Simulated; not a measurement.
System: CdF2 (fluorite (111) film, 2 layers).

The cell holds 6 atoms: 4 F and 2 Cd. Cell: a = 3.810 Å, b = 3.810 Å, c = 32.100 Å, α = 90.0°, β = 90.0°, γ = 120.0°. It derives from CdF2. Vacuum lies along c.

```xyz
6
Lattice="3.8099 0.0000 0.0000 -1.9049 3.2995 0.0000 0.0000 0.0000 32.1000" Properties=species:S:1:pos:R:3
F     1.9049    1.0998   16.8196
Cd    0.0000    0.0000   17.5465
F     0.0000    2.1996   18.2679
F     0.0000    2.1996   13.8321
Cd    1.9049    1.0998   14.5535
F     0.0000    0.0000   15.2804
```

The structure was relaxed with LDA (ions only). The runs that relaxed it are not among those shown. PAW set soft_2, made with PBE.

Gaps computed with an electronic-structure code without a self-energy: LDA 3.20 eV, LDA+SOC 3.19 eV and HSE06 5.45 eV.

**Question.** Estimate the G0W0@LDA gap with 6×6×1 mesh, 480 empty bands, screening to 65 eV, default PAW files.

About 6.55 eV: on its mesh the run moves the gap from 3.20 eV by +3.35 eV. Among the scalar-relativistic levels given, HSE06 is nearest (−1.10 eV). Bands and cutoff are finite, so the gap is not at the basis limit. The miss can reach some tenths of an eV and take either sign; the mesh is an error of its own. In a film the band edges may be surface states, so its gap need not approach the bulk's. At these cutoffs the gaps of films stand short of the band limit, often by tenths of an eV, while the trend with thickness is less touched. The mesh in the plane is coarse for a sheet; gap and any exciton binding can still move on denser ones. A d shell, filled or nearly so, lies near the gap. One-shot GW converges very slowly in bands there, not always from below, and on a semilocal start the gap tends to come out low; starts rich in exact exchange can overshoot instead. The many-body steps are scalar-relativistic: spin-orbit coupling is not in them.

Wall times in the study that this comes from, which may hold more runs than are used here (CdF2, 6 atoms, k-mesh 6×6×1, cutoff 420 eV), all on 8 threads of Arm Neoverse V1, shared host:

| run | level | empty bands | screening cutoff | frequencies | wall time |
| --- | --- | --- | --- | --- | --- |
| SCF and bands | LDA | – | – | – | 3.3 s |
| G0W0 | LDA | 480 | 65 eV | contour deformation | 2.6 min |
| SCF and bands | HSE06 | – | – | – | 52 s |
| SCF and bands | LDA, spin-orbit | – | – | – | 14 s |

[Paths, hosts, dates, memory and timing lines, banners, echoed tables and standing remarks are left out of the program output.]

[Logs are printed without paths, hosts, clocks, repeated set-up lines and the standing remarks that a program may print on its own settings, such as how far it seeks lower states.]

[Runs of the session that timed out or met a known fault of the program may be left out.]

[Cells called generated may have been cut or substituted from an entry of the Crystallography Open Database or the Materials Project.]

[Hosts, paths, dates, database ids (printed as entryN), source tags and the programs' standing remarks are cut or masked in the printed files.]
